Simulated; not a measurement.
**How Pb2SO (model structure) absorbs and reflects light**

What colour and refractive index does Pb2SO (model structure) have at this level of theory? The structure is a model built here, which may or may not match a known phase. It was built so: 1 of the 2 S atoms of the cell replaced by O in the Cmcm structure of PbS.

Calculated with an electronic-structure code; DFT, PBE, plane-wave PAW, default files, scalar-relativistic, independent-particle optical response without local fields.

## (1) Set-up

Symmetry: Amm2, No. 38, orthorhombic system. Conventional cell: a = 3.980 Å, b = 3.869 Å, c = 11.145 Å, α = 90.00°, β = 90.00°, γ = 90.00°. Pb has 1 O at 2.50 Å and 4 S at 2.78 Å nearest. Nearest to Pb lie 1 S at 2.50 Å and 4 O at 2.78 Å. Nearest to S lie 5 Pb at 2.50 to 2.78 Å. O has 5 Pb at 2.50 to 2.78 Å nearest. 1 of the 2 S atoms of the cell replaced by O in the Cmcm structure of PbS. Farther neighbours and most contacts between anions are not listed.

As a file:

```cif
data_structure
_symmetry_space_group_name_H-M 'P 1'
_symmetry_Int_Tables_number 1
_cell_length_a 5.8986
_cell_length_b 5.8986
_cell_length_c 3.9801
_cell_angle_alpha 90.000
_cell_angle_beta 90.000
_cell_angle_gamma 141.710
_cell_volume 85.81
loop_
_atom_site_label
_atom_site_type_symbol
_atom_site_fract_x
_atom_site_fract_y
_atom_site_fract_z
_atom_site_occupancy
Pb1 Pb 0.13056 0.86944 0.25000 1
Pb2 Pb 0.86944 0.13056 0.75000 1
S3 S 0.64520 0.35480 0.75000 1
O4 O 0.35480 0.64520 0.25000 1
```

## (2) Relaxation

Spectra hang on bond lengths, so the cell is first brought to its minimum.

This step: DFT, PBE, plane-wave PAW, default files, scalar-relativistic, relaxation.

The input, input.yaml:

```yaml
crystal:
  lattice:
    - [1.93452174, -5.57238348, 0.0]
    - [1.93452174, 5.57238348, 0.0]
    - [0.0, 0.0, 3.98010946]
  atoms:
    - { symbol: Pb, position: [0.13056335, 0.86943665, 0.25] }
    - { symbol: Pb, position: [0.86943665, 0.13056335, 0.75] }
    - { symbol: S, position: [0.64520291, 0.35479709, 0.75] }
    - { symbol: O, position: [0.35479709, 0.64520291, 0.25] }
kpoints:
  mp_grid: { grid: [6, 6, 6] }
scf:
  occupations: { method: fermi_dirac, width: 0.05 }
hamiltonian:
  xc: pbe
  pseudopotentials: { kind: paw }
output:
  forces: true
  stress: true
relax:
  f_tol: 0.02
  max_steps: 50
  cell: {}
```

Launch:

```console
dft run input.yaml --threads 4 --pin off --max-ram 8192MiB --backend cpu --events-out ev --progress --plain --runs-dir out
```

Numbers of over 12 decimals in the logs are rounded to 6 here.

Output:

```text
Engine: dft, x86_64-unknown-linux-gnu
Pseudopotentials: kind: paw
Pseudopotential: Pb, paw, valence charge 14, recommended cutoff 420 eV (normal), Pb.paw
Pseudopotential: S, paw, valence charge 6, recommended cutoff 420 eV (normal), S.paw
Pseudopotential: O, paw, valence charge 6, recommended cutoff 420 eV (normal), O.paw
Functional definition: PBE
  parameter kappa = 0.804
  parameter beta = 0.066725
  exchange = pbe_x(kappa = kappa, mu = beta*pi^2/3)
  correlation = pbe_c(beta = beta)
Crystal: 4 atoms, lattice volume = 85.810 Å³
Basis set: ecut = 420 eV, 1685 PW (Γ), exchange–correlation on 80×80×54 points (8 copies of the dense FFT grid, shifted against one another)
Bands: 24, of which v1, the nominal top of the filled ones, is band 20 counted from 1 (19 counted from 0)
Symmetry: 4 space group operations
Space group: Amm2 (ITA 38), of the structure as read, at distance tolerance 4.4e-5 Å
k-points: 52 of 216 (time reversal used)
Non-local potential: Pb, projectors of the file, l = 0: 2, l = 1: 2, l = 2: 2, l = 3: 2
Non-local potential: S, projectors of the file, l = 0: 2, l = 1: 2, l = 2: 2
Non-local potential: O, projectors of the file, l = 0: 2, l = 1: 2, l = 2: 1
PAW form: soft (Blöchl's): semilocal exchange-correlation on the pseudo side does not see the compensation charge
PAW one-centre angular grid: Pb, 590 points (default); XC on 64 Gauss nodes
PAW one-centre angular grid: S, 110 points (default); XC on 64 Gauss nodes
PAW one-centre angular grid: O, 110 points (default); XC on 64 Gauss nodes
Initial density: superposition of atomic densities (neutral atoms: chi_scale 0, normalization atom), corrected by the library's trained network
Initial wavefunctions: pseudopotential atomic-orbital guess
Functional: x = pbe(κ = 0.804, μ = 0.219515), c = pbe(β = 0.066725)
SCF iter   1: F=—  HF=-25281.899455 eV  |F-HF|=—  |Δ(HF+E_count)|=         —  Δρ=2.12e-3  dr2=5.30e-3  ethr=1.77e-3  ⟨swp⟩=7.3  Hψ=6374  notcnv=0
preconditioner: auto → Resta (q_TF=auto, 2.402 Å⁻¹)  ε∞=4.1  [insulator: Δε(μ)=0.591 eV  Ē_g=14.496 eV  σ=0.050 eV  W_gap=0.99  n_scr=26 (ndim 8)  ℏωp=25.4 eV  f_vac=0.000  D(μ)=0.00/eV (n_scr^D=0)  ε∞_Penn≈4.1]
SCF iter   2: F=—  HF=-25281.896903 eV  |F-HF|=—  |Δ(HF+E_count)|=   2.55e-3  Δρ=1.05e-3  dr2=1.57e-3  ethr=1.33e-5  ⟨swp⟩=2.3  Hψ=2634  notcnv=0
SCF iter   3: F=—  HF=-25281.896803 eV  |F-HF|=—  |Δ(HF+E_count)|=   1.00e-4  Δρ=3.02e-4  dr2=1.01e-4  ethr=3.92e-6  ⟨swp⟩=2.0  Hψ=1662  notcnv=0
SCF iter   4: F=—  HF=-25281.896789 eV  |F-HF|=—  |Δ(HF+E_count)|=   1.46e-5  Δρ=1.26e-4  dr2=1.93e-5  ethr=2.52e-7  ⟨swp⟩=2.8  Hψ=2362  notcnv=0
SCF iter   5: F=—  HF=-25281.896764 eV  |F-HF|=—  |Δ(HF+E_count)|=   2.45e-5  Δρ=2.44e-5  dr2=4.96e-7  ethr=4.82e-8  ⟨swp⟩=2.0  Hψ=2221  notcnv=0
SCF iter   6: F=-25281.896764 eV  HF=-25281.896764 eV  |F-HF|=1.07e-8  |Δ(HF+E_count)|=   2.23e-7  Δρ=7.86e-6  dr2=5.19e-8  ethr=2.50e-10  ⟨swp⟩=5.0  Hψ=4905  notcnv=0
SCF 1 converged in 6 iterations: F = -25281.896764 eV  dr2 = 5.19e-8
  greatest PAW one-centre occupation: 0.982 electrons in one spin orbital (limit 2), on the Pb atom at site 1 (counted from 0), in its partial waves of l = 2
relax step   1: F+E_penalty+E_count = -25281.89676443 eV  Δ(F+E_penalty+E_count) = +0.000e0 eV  max|allowed force component| = 1.441e0 eV/Å  Δτ_max = 0.0000 Å  P = +4.791 GPa  Ω = 85.810 Å³  (6 SCF iters, dr2 threshold 1.00e-7 eV, accepted)
Crystal: 4 atoms, lattice volume = 91.807 Å³
Basis set: ecut = 420 eV, 1793 PW (Γ), exchange–correlation on 80×80×54 points (8 copies of the dense FFT grid, shifted against one another)
Initial density: handed on by an earlier stage of this run
Initial wavefunctions: those handed on with the density
iter 1 solved again at ethr=2.43e-4 eV; its pass at ethr=3.10e-3 eV (dr2=9.70e-2 eV) is discarded
SCF iter   1: F=—  HF=-25282.218243 eV  |F-HF|=—  |Δ(HF+E_count)|=         —  Δρ=1.22e-2  dr2=9.65e-2  ethr=2.43e-4  ⟨swp⟩=1.4  Hψ=8226  notcnv=0
preconditioner: auto → Resta (q_TF=auto, 2.376 Å⁻¹)  ε∞=4.0  [insulator: Δε(μ)=0.567 eV  Ē_g=14.268 eV  σ=0.050 eV  W_gap=0.99  n_scr=26 (ndim 8)  ℏωp=24.5 eV  f_vac=0.004  D(μ)=0.00/eV (n_scr^D=0)  ε∞_Penn≈4.0]
SCF iter   2: F=—  HF=-25282.199292 eV  |F-HF|=—  |Δ(HF+E_count)|=   1.90e-2  Δρ=5.55e-3  dr2=2.67e-2  ethr=2.41e-4  ⟨swp⟩=2.2  Hψ=1530  notcnv=0
SCF iter   3: F=—  HF=-25282.194653 eV  |F-HF|=—  |Δ(HF+E_count)|=   4.64e-3  Δρ=8.50e-4  dr2=9.14e-4  ethr=6.67e-5  ⟨swp⟩=2.4  Hψ=2029  notcnv=0
SCF iter   4: F=—  HF=-25282.194873 eV  |F-HF|=—  |Δ(HF+E_count)|=   2.20e-4  Δρ=1.76e-4  dr2=3.48e-5  ethr=2.29e-6  ⟨swp⟩=2.4  Hψ=2083  notcnv=0
SCF iter   5: F=—  HF=-25282.194861 eV  |F-HF|=—  |Δ(HF+E_count)|=   1.12e-5  Δρ=4.44e-5  dr2=2.32e-6  ethr=8.70e-8  ⟨swp⟩=2.6  Hψ=2213  notcnv=0
SCF iter   6: F=-25282.194864 eV  HF=-25282.194864 eV  |F-HF|=5.04e-8  |Δ(HF+E_count)|=   2.45e-6  Δρ=1.03e-5  dr2=1.27e-7  ethr=1.00e-9  ⟨swp⟩=5.0  Hψ=4995  notcnv=0
SCF 2 converged in 6 iterations: F = -25282.194864 eV  dr2 = 1.27e-7
relax step   2: F+E_penalty+E_count = -25282.19486397 eV  Δ(F+E_penalty+E_count) = -2.981e-1 eV  max|allowed force component| = 6.315e-1 eV/Å  Δτ_max = 0.1947 Å  P = -0.198 GPa  Ω = 91.807 Å³  energy of the carried Pulay correction = -5.738e-3 eV  (6 SCF iters, dr2 threshold 4.00e-7 eV, accepted)
Crystal: 4 atoms, lattice volume = 95.757 Å³
Basis set: ecut = 420 eV, 1901 PW (Γ), exchange–correlation on 80×80×54 points (8 copies of the dense FFT grid, shifted against one another)
iter 1 solved again at ethr=1.74e-4 eV; its pass at ethr=3.10e-3 eV (dr2=6.98e-2 eV) is discarded
SCF iter   1: F=—  HF=-25282.203743 eV  |F-HF|=—  |Δ(HF+E_count)|=         —  Δρ=8.60e-3  dr2=7.07e-2  ethr=1.74e-4  ⟨swp⟩=1.4  Hψ=8262  notcnv=0
preconditioner: auto → Resta (q_TF=auto, 2.359 Å⁻¹)  ε∞=3.8  [insulator: Δε(μ)=0.159 eV  Ē_g=14.302 eV  σ=0.050 eV  W_gap=0.56  n_scr=26 (ndim 8)  ℏωp=24.0 eV  f_vac=0.018  D(μ)=0.12/eV (n_scr^D=0)  ε∞_Penn≈3.8]
SCF iter   2: F=—  HF=-25282.189841 eV  |F-HF|=—  |Δ(HF+E_count)|=   1.39e-2  Δρ=4.54e-3  dr2=2.21e-2  ethr=1.74e-4  ⟨swp⟩=2.4  Hψ=1950  notcnv=0
SCF iter   3: F=—  HF=-25282.189475 eV  |F-HF|=—  |Δ(HF+E_count)|=   3.67e-4  Δρ=5.18e-3  dr2=2.51e-2  ethr=5.54e-5  ⟨swp⟩=2.1  Hψ=1977  notcnv=0
SCF iter   4: F=—  HF=-25282.185580 eV  |F-HF|=—  |Δ(HF+E_count)|=   3.89e-3  Δρ=6.31e-4  dr2=4.56e-4  ethr=5.54e-5  ⟨swp⟩=2.0  Hψ=1921  notcnv=0
SCF iter   5: F=—  HF=-25282.185667 eV  |F-HF|=—  |Δ(HF+E_count)|=   8.72e-5  Δρ=1.75e-4  dr2=4.12e-5  ethr=1.14e-6  ⟨swp⟩=2.2  Hψ=1994  notcnv=0
SCF iter   6: F=—  HF=-25282.185692 eV  |F-HF|=—  |Δ(HF+E_count)|=   2.43e-5  Δρ=6.77e-5  dr2=6.43e-6  ethr=1.03e-7  ⟨swp⟩=2.0  Hψ=1606  notcnv=0
SCF iter   7: F=-25282.185699 eV  HF=-25282.185698 eV  |F-HF|=2.50e-7  |Δ(HF+E_count)|=   6.80e-6  Δρ=1.38e-5  dr2=2.73e-7  ethr=1.00e-9  ⟨swp⟩=3.9  Hψ=5434  notcnv=0
SCF 3 converged in 7 iterations: F = -25282.185699 eV  dr2 = 2.73e-7
relax step   3: F+E_penalty+E_count = -25282.18569861 eV  Δ(F+E_penalty+E_count) = +9.165e-3 eV  max|allowed force component| = 9.231e-1 eV/Å  Δτ_max = 0.1903 Å  P = +0.226 GPa  Ω = 95.757 Å³  energy of the carried Pulay correction = -9.312e-3 eV  (7 SCF iters, dr2 threshold 4.00e-7 eV, rejected (line search))
[... from here on, the SCF cycles and remarks between the steps are left out ...]
relax step   4: F+E_penalty+E_count = -25282.23693724 eV  Δ(F+E_penalty+E_count) = -4.207e-2 eV  max|allowed force component| = 4.756e-2 eV/Å  Δτ_max = 0.0952 Å  P = +0.278 GPa  Ω = 93.705 Å³  energy of the carried Pulay correction = -7.475e-3 eV  (9 SCF iters, accepted)
relax step   5: F+E_penalty+E_count = -25282.23714478 eV  Δ(F+E_penalty+E_count) = -2.075e-4 eV  max|allowed force component| = 3.633e-2 eV/Å  Δτ_max = 0.0123 Å  P = -0.133 GPa  Ω = 94.670 Å³  energy of the carried Pulay correction = -8.345e-3 eV  (6 SCF iters, dr2 threshold 4.00e-7 eV, accepted)
relax step   6: F+E_penalty+E_count = -25282.23735155 eV  Δ(F+E_penalty+E_count) = -2.068e-4 eV  max|allowed force component| = 1.215e-2 eV/Å  Δτ_max = 0.0033 Å  P = -0.028 GPa  Ω = 94.633 Å³  energy of the carried Pulay correction = -8.311e-3 eV  (5 SCF iters, dr2 threshold 8.25e-8 eV, accepted)
relax step   7: F+E_penalty+E_count = -25282.25110621 eV  Δ(F+E_penalty+E_count) = -1.375e-2 eV  max|allowed force component| = 1.233e-2 eV/Å  Δτ_max = 0.0000 Å  P = +0.179 GPa  Ω = 94.633 Å³  stress off target by 2.17e-1 GPa  SCF on the basis re-selected at this cell (its energy is not comparable with the rows above)  (7 SCF iters)
relax step   8: F+E_penalty+E_count = -25282.25118797 eV  Δ(F+E_penalty+E_count) = -8.175e-5 eV  max|allowed force component| = 1.240e-2 eV/Å  Δτ_max = 0.0151 Å  P = +0.012 GPa  Ω = 95.439 Å³  energy of the carried Pulay correction = -7.465e-4 eV  (6 SCF iters, dr2 threshold 1.18e-7 eV, accepted)
relax step   9: F+E_penalty+E_count = -25282.25102937 eV  Δ(F+E_penalty+E_count) = +1.586e-4 eV  max|allowed force component| = 6.656e-3 eV/Å  Δτ_max = 0.0061 Å  P = +0.012 GPa  Ω = 95.707 Å³  energy of the carried Pulay correction = -1.001e-3 eV  (6 SCF iters, dr2 threshold 6.91e-9 eV, accepted)
relax step  10: F+E_penalty+E_count = -25282.25212465 eV  Δ(F+E_penalty+E_count) = -1.095e-3 eV  max|allowed force component| = 6.655e-3 eV/Å  Δτ_max = 0.0000 Å  P = +0.018 GPa  Ω = 95.707 Å³  stress off target by 6.58e-2 GPa  SCF on the basis re-selected at this cell (its energy is not comparable with the rows above)  (6 SCF iters)
relax step  11: F+E_penalty+E_count = -25282.25204453 eV  Δ(F+E_penalty+E_count) = +8.012e-5 eV  max|allowed force component| = 2.899e-3 eV/Å  Δτ_max = 0.0018 Å  P = +0.002 GPa  Ω = 95.820 Å³  energy of the carried Pulay correction = -1.001e-4 eV  (5 SCF iters, dr2 threshold 1.08e-8 eV, accepted)
iter 1 solved again at ethr=1.16e-7 eV; its pass at ethr=3.10e-3 eV (dr2=4.65e-5 eV) is discarded
SCF iter   1: F=—  HF=-25282.252193 eV  |F-HF|=—  |Δ(HF+E_count)|=         —  Δρ=7.33e-6  dr2=1.30e-8  ethr=1.16e-7  ⟨swp⟩=3.8  Hψ=9912  notcnv=0
eigensolver tolerance schedule: the retry pair's looser diagonalisation over-reported the residual by 3593.33 of it (diagonalisation noise at 0.16 of the residual, at the tolerance the schedule requests for it); recorded, not acted on — ethr = c·dr2/N_el stays at c = 1.0e-1
preconditioner: auto → Resta (q_TF=auto, 2.359 Å⁻¹)  ε∞=3.8  [insulator: Δε(μ)=0.397 eV  Ē_g=14.241 eV  σ=0.050 eV  W_gap=0.95  n_scr=26 (ndim 8)  ℏωp=24.0 eV  f_vac=0.018  D(μ)=0.01/eV (n_scr^D=0)  ε∞_Penn≈3.8]
SCF iter   2: F=—  HF=-25282.252166 eV  |F-HF|=—  |Δ(HF+E_count)|=   2.67e-5  Δρ=3.79e-6  dr2=7.31e-9  ethr=3.24e-11  ⟨swp⟩=3.0  Hψ=2638  notcnv=0
SCF iter   3: F=—  HF=-25282.252166 eV  |F-HF|=—  |Δ(HF+E_count)|=   4.79e-9  Δρ=2.43e-6  dr2=3.59e-9  ethr=1.83e-11  ⟨swp⟩=2.0  Hψ=1521  notcnv=0
SCF iter   4: F=—  HF=-25282.252166 eV  |F-HF|=—  |Δ(HF+E_count)|=   1.29e-9  Δρ=4.80e-7  dr2=2.74e-10  ethr=8.98e-12  ⟨swp⟩=2.0  Hψ=2246  notcnv=0
SCF iter   5: F=—  HF=-25282.252166 eV  |F-HF|=—  |Δ(HF+E_count)|=  1.46e-10  Δρ=1.83e-7  dr2=5.64e-11  ethr=1.00e-12  ⟨swp⟩=2.0  Hψ=1540  notcnv=0
SCF iter   6: F=-25282.252166 eV  HF=-25282.252166 eV  |F-HF|=3.64e-12  |Δ(HF+E_count)|=  4.37e-11  Δρ=6.46e-8  dr2=4.06e-12  ethr=1.00e-12  ⟨swp⟩=4.7  Hψ=4102  notcnv=0
SCF 12 converged in 6 iterations: F = -25282.252166 eV  dr2 = 4.06e-12
relax step  12: F+E_penalty+E_count = -25282.25216643 eV  Δ(F+E_penalty+E_count) = -1.219e-4 eV  max|allowed force component| = 2.890e-3 eV/Å  Δτ_max = 0.0000 Å  P = +0.002 GPa  Ω = 95.820 Å³  stress off target by 2.12e-2 GPa  SCF on the basis re-selected at this cell (its energy is not comparable with the rows above)  (6 SCF iters)
basis re-selected at this cell: Δ(F+E_penalty+E_count) = -1.219e-4 eV, ΔP = +0.000 GPa vs the last step (what re-selecting the basis moved, of the pressure what is left beyond the Pulay correction that the steps carried, after the strain that the cell walked since its last selection, with what the two solves' SCF thresholds leave and, on support functions, any second-order correction that the steps lacked; it is no m [...]
SCF converged after 6 iterations
Free energy (F): -25282.252166 eV
Harris-Foulkes:  -25282.252166 eV  (|F-HF|=3.64e-12)
Internal energy: -25282.251975 eV  (E = F + TS)
E sigma→0 (E₀):  -25282.252071 eV
Entropy (-TS):   -0.000191 eV (-0.048 meV/atom)
Fermi energy:    8.265356 eV
--- Per-component energies (eV) ---
  E_band       = -131.375645
  E_kinetic    = 853.365463
  E_local      = -2792.141878  (includes V_loc(G=0)·N_el)
  E_nonlocal   = 777.158781
  E_hartree    = 1090.227565
  E_xc         = -612.188617
  E_vxc        = -445.755119  (∫ρ·V_xc dr)
  E_paw        = -21566.130984  (= ΣΔE_a)
  E_vpaw       = -704.460403  (= ΣTr[D̂ρ^β])
  E_aug_tail   = 0.002412  (compensation charges beyond the density's cutoff)
  E_ewald      = -3032.544717
  E_smearing   = -0.000191  (= −TS)
  E_closure    = 0.000000  (closes the sum)
  Σ components = -25282.252166   (vs F -25282.252166, Δ=0.00e0)
--- Forces (eV/Å), atoms counted from 1 ---
  atom   1  Pb     0.00000000     0.00034160    -0.00000000
  atom   2  Pb     0.00000000    -0.00149812     0.00000000
  atom   3  S      0.00000000     0.00288994    -0.00000000
  atom   4  O     -0.00000000    -0.00173413     0.00000000
  max |Σ_I F_I| component: 7.08e-7 eV/Å
--- Stress (GPa, compression-positive) ---
       -0.007702      -0.000000       0.000000
       -0.000000       0.021197       0.000000
        0.000000       0.000000      -0.006244
  P = ⅓ Tr σ = 0.0024 GPa (0.024 kbar)
--- Relaxed structure (9 steps of the walk, 8 accepted, 3 SCFs on fresh bases) ---
  F+E_penalty+E_count = -25282.25216643 eV   max|allowed force component| = 2.890e-3 eV/Å   (the final SCF, on the basis selected at the relaxed cell)
  cell:  # Å, volume = 95.8200 Å³
    - [2.000138, -5.895662, 0.0]
    - [2.000138, 5.895662, 0.0]
    - [0.0, 0.0, 4.062877]
  atoms:
    - { symbol: Pb, position: [0.145869, 0.854131, 0.250000] }
    - { symbol: Pb, position: [0.871951, 0.128049, 0.750000] }
    - { symbol: S, position: [0.645854, 0.354146, 0.750000] }
    - { symbol: O, position: [0.336326, 0.663674, 0.250000] }
```

Elapsed: 21 s, on 4 threads of Intel Xeon 6975P-C (Granite Rapids), shared host; peak memory 0.52 GiB.

Relaxation path:

```tsv
step	energy less that of the first step (eV)	largest force component (eV/Å)	pressure (GPa)	volume (Å³)
1	0.0000	1.4411	4.79	85.81
2	-0.2981	0.6315	-0.20	91.81
3	-0.2889	0.9231	0.23	95.76
4	-0.3402	0.0476	0.28	93.71
5	-0.3404	0.0363	-0.13	94.67
6	-0.3406	0.0121	-0.03	94.63
7*	-0.3543	0.0123	0.18	94.63
8	-0.3544	0.0124	0.01	95.44
9	-0.3543	0.0067	0.01	95.71
10*	-0.3554	0.0067	0.02	95.71
11	-0.3553	0.0029	0.00	95.82
12*	-0.3554	0.0029	0.00	95.82
```

Relaxation steps marked * repeat the geometry before them on a plane-wave basis chosen anew for their cell, so energy and pressure can jump there. Relaxation step 3 was tried and not accepted.

The run keeps the 4 symmetry operations that it works with, so distortions that break them were not tested.

```tsv
conventional cell, symmetrised	before	after	change
a (Å)	3.980	4.063	+2.1 %
b (Å)	3.869	4.000	+3.4 %
c (Å)	11.145	11.791	+5.8 %
volume (Å³/atom)	21.45	23.96	+11.7 %
```

The atoms that moved most (Å, as changes of fractional coordinates times the final cell):

```tsv
atom	dx	dy	dz	length
O4	0.000	0.218	0.000	0.218
Pb1	0.000	-0.180	0.000	0.180
Pb2	0.000	-0.030	0.000	0.030
S3	0.000	-0.008	0.000	0.008
```

The relaxed structure:

```xyz
4
Lattice="2.0001 -5.8957 0.0000 2.0001 5.8957 0.0000 0.0000 0.0000 4.0629" Properties=species:S:1:pos:R:3 pbc="T T T"
Pb    2.0001    4.1757    1.0157
Pb    2.0001   -4.3858    3.0472
S     2.0001   -1.7198    3.0472
O     2.0001    1.9299    1.0157
```

The relaxation ends with a largest force component of 0.0029 eV/Å and a pressure of 0.00 GPa.

(Continued in part 2 of 2.)

[Logs are printed without paths, hosts, clocks, repeated set-up lines and the standing remarks that a program may print on its own settings, such as how far it seeks lower states.]

[Hosts, paths, dates, database ids (printed as entryN), source tags and the programs' standing remarks are cut or masked in the printed files.]
